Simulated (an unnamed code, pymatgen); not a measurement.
## What does Ti₂Pt look like in a diffractometer?

```
sample
1.0
    6.1183972100     0.0000000000     0.0000000000
    0.0000000000     6.1183972100     0.0000000000
    0.0000000000     0.0000000000     6.1183972100
Pt Ti
4 8
Direct
0.00000000 0.00000000 0.00000000
0.00000000 0.50000000 0.50000000
0.50000000 0.00000000 0.50000000
0.50000000 0.50000000 0.00000000
0.25000000 0.25000000 0.75000000
0.25000000 0.75000000 0.75000000
0.25000000 0.75000000 0.25000000
0.25000000 0.25000000 0.25000000
0.75000000 0.25000000 0.25000000
0.75000000 0.75000000 0.25000000
0.75000000 0.75000000 0.75000000
0.75000000 0.25000000 0.75000000
```

A made-up structure: cell and coordinates come from a PBE relaxation of a made-up starting structure.

Predict the lines for neutrons of λ = 1.909 Å, 0° to 150° (lines of intensity 0.1 or more), with no thermal factor.

```tsv
2θ (°)	d (Å)	I	hkl
31.353	3.5325	39.7	111
36.361	3.0592	66.7	200
52.367	2.1632	1.9	220
62.317	1.8448	36.5	311
65.424	1.7662	33.5	222
77.221	1.5296	0.6	400
85.689	1.4037	24.7	331
88.482	1.3681	70.7	420
99.683	1.2489	1.8	422
108.314	1.1775	29.0	511, 333
123.890	1.0816	0.9	440
134.719	1.0342	51.1	531
138.790	1.0197	100.0	442, 600
```

The strongest lines are 442+600 at 138.79°, 420 at 88.48° and 200 at 36.36°. Calculated with pymatgen: kinematic powder neutron diffraction, constant wavelength, bound coherent scattering lengths of natural elements, Lorentz factor 1/(sin² θ cos θ), nuclear scattering alone.

What the underlying runs cost (Ti2Pt), all on 4 threads of Intel Xeon 6975P-C (Granite Rapids), shared host:

| program | run | level | atoms | k-mesh | cutoff | wall time |
| --- | --- | --- | --- | --- | --- | --- |
| pymatgen | neutron powder pattern | – | – | – | – | 1.1 s |
| unnamed code | cell relaxation | PBE | 3 | 8×8×8 | 420 eV | 3.5 s |

[Logs are printed without paths, hosts, clocks, repeated set-up lines and the standing remarks that a program may print on its own settings, such as how far it seeks lower states.]

[A formula made up here can match a known compound.]
